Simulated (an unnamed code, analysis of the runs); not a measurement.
# Scatterers in a linear C chain, part 3 of 3

Wanted: T(E), conductance and thermopower of the chain with each of a few defects.

unnamed code; DFT PBEsol, plane waves, PAW; relaxation of a chain's period (the session's first sound run).

So far, conductance of the junction (G₀): step 5 (the open system, 18 atoms, spin collinear, defect OH placed at the side, top …) 1.01; step 7 (the open system, 16 atoms, spin none, defect one atom moved sideways, not …) 1.66; step 10 (the open system, 16 atoms, spin collinear, defect one C replaced by Y) 0.336.

### 11. Conductance and thermopower from T(E), 16 atoms (run 2)

This step: Landauer integrals over the computed T(E), interpolated linearly between its energies (analysis of the runs above).

This step gave:

- conductance at 300 K, interpolated from T(E): 0.3364 G₀
- thermopower at 300 K: -9.234 μV/K
- Lorenz number over L0: 1.005
- spin polarisation of the transmission: -7.170 %

T(E) held rigid; rough near sharp steps of T(E). Table of conductance at 300 K by shift of the leads' level:

| shift of the leads' level (eV) | conductance at 300 K (G₀) |
| --- | --- |
| -1.6 | 0.103 |
| -1.4 | 0.117 |
| -1.2 | 0.132 |
| -1.0 | 0.150 |
| -0.8 | 0.169 |
| -0.6 | 0.191 |
| -0.4 | 0.222 |
| -0.2 | 0.267 |
| 0.0 | 0.336 |
| 0.2 | 0.441 |
| 0.4 | 0.589 |
| 0.6 | 0.786 |
| 0.8 | 1.02 |
| 1.0 | 1.28 |
| 1.2 | 1.52 |
| 1.4 | 1.72 |
| 1.6 | 1.84 |

T(E) held rigid; rough near sharp steps of T(E). Table of thermopower at 300 K by shift of the leads' level:

| shift of the leads' level (eV) | thermopower at 300 K (μV/K) |
| --- | --- |
| -1.65 | -4.55 |
| -1.55 | -4.59 |
| -1.45 | -4.64 |
| -1.40 | -4.66 |
| -1.30 | -4.65 |
| -1.20 | -4.58 |
| -1.10 | -4.49 |
| -1.05 | -4.44 |
| -0.95 | -4.38 |
| -0.85 | -4.38 |
| -0.75 | -4.50 |
| -0.65 | -4.75 |
| -0.60 | -4.94 |
| -0.50 | -5.42 |
| -0.40 | -6.05 |
| -0.30 | -6.79 |
| -0.20 | -7.61 |
| -0.15 | -8.03 |
| -0.05 | -8.85 |
| 0.05 | -9.59 |
| 0.15 | -10.2 |
| 0.20 | -10.4 |
| 0.30 | -10.7 |
| 0.40 | -10.8 |
| 0.50 | -10.6 |
| 0.60 | -10.1 |
| 0.65 | -9.88 |
| 0.75 | -9.26 |
| 0.85 | -8.55 |
| 0.95 | -7.76 |
| 1.05 | -6.89 |
| 1.10 | -6.43 |
| 1.20 | -5.45 |
| 1.30 | -4.44 |
| 1.40 | -3.45 |
| 1.45 | -2.99 |
| 1.55 | -2.19 |
| 1.65 | -1.56 |

The two levels move by half the bias each and T(E) is held rigid. Table of current from the zero-bias T(E) by bias:

| bias (V) | current from the zero-bias T(E) (μA) |
| --- | --- |
| 0.000 | 0 |
| 0.100 | 2.61 |
| 0.200 | 5.24 |
| 0.300 | 7.90 |
| 0.400 | 10.6 |
| 0.500 | 13.4 |
| 0.600 | 16.2 |
| 0.700 | 19.2 |
| 0.800 | 22.3 |
| 0.900 | 25.5 |
| 1.000 | 28.9 |
| 1.100 | 32.4 |
| 1.200 | 36.1 |
| 1.300 | 40.0 |
| 1.400 | 44.0 |
| 1.500 | 48.3 |
| 1.600 | 52.8 |
| 1.700 | 57.5 |
| 1.800 | 62.5 |
| 1.900 | 67.7 |
| 2.000 | 73.1 |

The thermopower is -9.23 μV/K. The Lorenz ratio is 1.00, where the Wiedemann-Franz law gives 1. Moving the level by up to 0.1 eV either way gives -9.9 to -8.4 μV/K.

### 12. A repeat with changed settings: output.transmission.reduced_basis = false

This step: DFT PBEsol, plane waves, PAW; transmission of a junction in a chain; changed: output.transmission.reduced_basis = false (unnamed code).

System of this step: linear C chain, OH placed at the side, top site. The cell holds 18 atoms: 16 C, 1 O and 1 H. Cell: a = 7.500 Å, b = 7.500 Å, c = 20.498 Å, α = 90.0°, β = 90.0°, γ = 90.0°. Regions: held atoms, 7 atoms (7 C); free atoms, 11 atoms (9 C, 1 O and 1 H). Vacuum lies along a. The structure's axis is c.

The atoms of the transmission run (OH placed at the side, top site) are kept and the input is varied, to see whether the result depends on it. The ELF is not written this time.

input.yaml reads:

```yaml
crystal:
  lattice:
    - [7.5, 0.0, 0.0]
    - [0.0, 7.5, 0.0]
    - [0.0, 0.0, 20.4980740398]
  atoms:
    - { symbol: C, position: [0.5, 0.5, 0.0] }
    - { symbol: C, position: [0.5, 0.5, 0.0625] }
    - { symbol: C, position: [0.5, 0.5, 0.125] }
    - { symbol: C, position: [0.5, 0.5, 0.1875] }
    - { symbol: C, position: [0.5, 0.5020991063, 0.251239235], spin: -0.08 }
    - { symbol: C, position: [0.5, 0.5071252383, 0.313374244], spin: 0.18 }
    - { symbol: C, position: [0.5, 0.5251531332, 0.3774273753], spin: -0.07 }
    - { symbol: C, position: [0.5, 0.5457420562, 0.4384614586], spin: 0.16 }
    - { symbol: C, position: [0.5, 0.6224342854, 0.5000444639], spin: -0.07 }
    - { symbol: C, position: [0.5, 0.5437698859, 0.5612244832], spin: 0.16 }
    - { symbol: C, position: [0.5, 0.5249837574, 0.6225852827], spin: -0.07 }
    - { symbol: C, position: [0.5, 0.5076809317, 0.6865796662], spin: 0.17 }
    - { symbol: C, position: [0.5, 0.5024575761, 0.748839916], spin: -0.08 }
    - { symbol: C, position: [0.5, 0.5, 0.8125] }
    - { symbol: C, position: [0.5, 0.5, 0.875] }
    - { symbol: C, position: [0.5, 0.5, 0.9375] }
    - { symbol: O, position: [0.5, 0.8051333863, 0.498349285] }
    - { symbol: H, position: [0.5, 0.8475899698, 0.5434650013] }
magnetization:
  spin_polarized: true
kpoints:
  mp_grid: { grid: [1, 1, 6] }
scf:
  occupations: { method: fermi_dirac, width: 0.05 }
hamiltonian:
  xc: pbesol
output:
  transmission:
    e_range: [-2, 2]
    de: 0.035
    kmesh: [1, 1]
    reduced_basis: false
    leads: [[15, 0]]
  dos: { projected: true, e_range: [-4, 3] }
  write_potential: true
  write_density: true
  volumetric_format: npy
```

Launch:

```sh
> dft run input.yaml --threads 4 --pin off --max-ram 8192MiB --backend cpu --events-out ev --progress --plain --runs-dir out
```

Run time: 6.2 min. Hardware: 4 threads of Arm Neoverse V2, shared host; peak memory 3.1 GiB; 24 min of CPU time.

This step gave:

```yaml
energy_at_zero_smearing: -4505.0137 eV
total_moment: 0.9284 μB
absolute_moment: 1.806 μB
transmission_at_the_energy_nearest_the_fermi_level_spin_up: 0.9379
transmission_at_the_energy_nearest_the_fermi_level_spin_down: 1.078
step_of_the_lead_s_hamiltonian: 68.4 meV
conductance_of_the_junction: 1.009 G₀
```

Transmission against energy, zero at the Fermi level:

| energy (eV) | spin up | spin down |
| --- | --- | --- |
| -2.000 | 0.579 | 0.544 |
| -1.895 | 0.619 | 0.549 |
| -1.790 | 0.656 | 0.554 |
| -1.685 | 0.691 | 0.561 |
| -1.615 | 0.712 | 0.567 |
| -1.510 | 0.740 | 0.580 |
| -1.405 | 0.765 | 0.600 |
| -1.300 | 0.785 | 0.625 |
| -1.195 | 0.801 | 0.658 |
| -1.090 | 0.813 | 0.698 |
| -0.985 | 0.823 | 0.744 |
| -0.915 | 0.829 | 0.777 |
| -0.810 | 0.837 | 0.830 |
| -0.705 | 0.844 | 0.883 |
| -0.600 | 0.852 | 0.934 |
| -0.495 | 0.862 | 0.979 |
| -0.390 | 0.874 | 1.02 |
| -0.285 | 0.888 | 1.04 |
| -0.215 | 0.899 | 1.06 |
| -0.110 | 0.918 | 1.07 |
| -0.005 | 0.938 | 1.08 |
| 0.100 | 0.959 | 1.08 |
| 0.205 | 0.981 | 1.09 |
| 0.310 | 1.00 | 1.09 |
| 0.415 | 1.02 | 1.09 |
| 0.485 | 1.03 | 1.09 |
| 0.590 | 1.05 | 1.10 |
| 0.695 | 1.06 | 1.11 |
| 0.800 | 1.06 | 1.11 |
| 0.905 | 1.07 | 1.12 |
| 0.940 | 1.07 | 1.12 |
| 1.010 | 1.07 | 1.13 |
| 1.115 | 1.06 | 1.13 |
| 1.185 | 1.06 | 1.14 |
| 1.290 | 1.06 | 1.14 |
| 1.395 | 1.05 | 1.14 |
| 1.500 | 1.05 | 1.14 |
| 1.605 | 1.05 | 1.14 |
| 1.710 | 1.05 | 1.14 |
| 1.815 | 1.05 | 1.13 |
| 1.885 | 1.05 | 1.13 |

Table of open channels of the lead by energy, zero at the Fermi level:

| energy (eV) | spin up | spin down |
| --- | --- | --- |
| -2.000 | 2 | 2 |
| -1.895 | 2 | 2 |
| -1.790 | 2 | 2 |
| -1.685 | 2 | 2 |
| -1.615 | 2 | 2 |
| -1.510 | 2 | 2 |
| -1.405 | 2 | 2 |
| -1.300 | 2 | 2 |
| -1.195 | 2 | 2 |
| -1.090 | 2 | 2 |
| -0.985 | 2 | 2 |
| -0.915 | 2 | 2 |
| -0.810 | 2 | 2 |
| -0.705 | 2 | 2 |
| -0.600 | 2 | 2 |
| -0.495 | 2 | 2 |
| -0.390 | 2 | 2 |
| -0.285 | 2 | 2 |
| -0.215 | 2 | 2 |
| -0.110 | 2 | 2 |
| -0.005 | 2 | 2 |
| 0.100 | 2 | 2 |
| 0.205 | 2 | 2 |
| 0.310 | 2 | 2 |
| 0.415 | 2 | 2 |
| 0.485 | 2 | 2 |
| 0.590 | 2 | 2 |
| 0.695 | 2 | 2 |
| 0.800 | 2 | 2 |
| 0.905 | 2 | 2 |
| 1.010 | 2 | 2 |
| 1.115 | 2 | 2 |
| 1.185 | 2 | 2 |
| 1.290 | 2 | 2 |
| 1.395 | 2 | 2 |
| 1.500 | 2 | 2 |
| 1.605 | 2 | 2 |
| 1.710 | 2 | 2 |
| 1.815 | 2 | 2 |
| 1.885 | 2 | 2 |

It took 6.2 min against 39 s for the run it varies, and the conductance is 1.01 G₀ against 1.01 G₀.

The total moment, absolute moment, transmission at the energy nearest the Fermi level, spin up and transmission at the energy nearest the Fermi level, spin down stay within 0.2 % plus 0.001 of the run it varies.

### 13. What came out

```yaml
conductance_of_the_perfect_wire: 2.00 G₀
conductance_oh_placed_at_the_side_top_site: 1.01 G₀
thermopower_oh_placed_at_the_side_top_site: -0.928 μV/K
conductance_one_atom_moved_sideways_not_relaxed: 1.66 G₀
thermopower_one_atom_moved_sideways_not_relaxed: 0.734 μV/K
conductance_one_c_replaced_by_y: 0.336 G₀
thermopower_one_c_replaced_by_y: -9.23 μV/K
```

**Reading.** The lowest conductance comes with one C replaced by Y (0.336 G₀) and the highest with one atom moved sideways, not relaxed (1.66 G₀). With OH placed at the side, top site, 50 % of the conductance of that run's own lead (2.00 G₀) is left. With one atom moved sideways, not relaxed, 83 % of the conductance of that run's own lead (2.00 G₀) is left. With one C replaced by Y, 17 % of the conductance of that run's own lead (2.00 G₀) is left, so it blocks most of the current. Transport is coherent and elastic here: the atoms are frozen, so scattering by vibrations plays no part. Adsorbates are named by the site where they were placed; the distances after each relaxation show where they ended. The free region is short: held atoms still bear up to 1.0 eV/Å after a relaxation. No search over magnetic orders was made; another may lie lower. In 3 runs the program finds the step of the lead's Hamiltonian too large, so longer leads may change the transmission. One term of the program's error estimate for a conductance, of a junction or of the perfect wire, reaches 16 % in this session. The program marked the mesh across the current as unconverged (a run): one point across may be too few, as where atoms come near their images or a face has no vacuum. The lead's cell of one atom keeps the chain straight and evenly spaced; a zigzag or dimerised form may lie lower.

[Logs are printed without paths, hosts, clocks, repeated set-up lines and the standing remarks that a program may print on its own settings, such as how far it seeks lower states.]

[Hosts, paths, dates, database ids (printed as entryN), source tags and the programs' standing remarks are cut or masked in the printed files.]
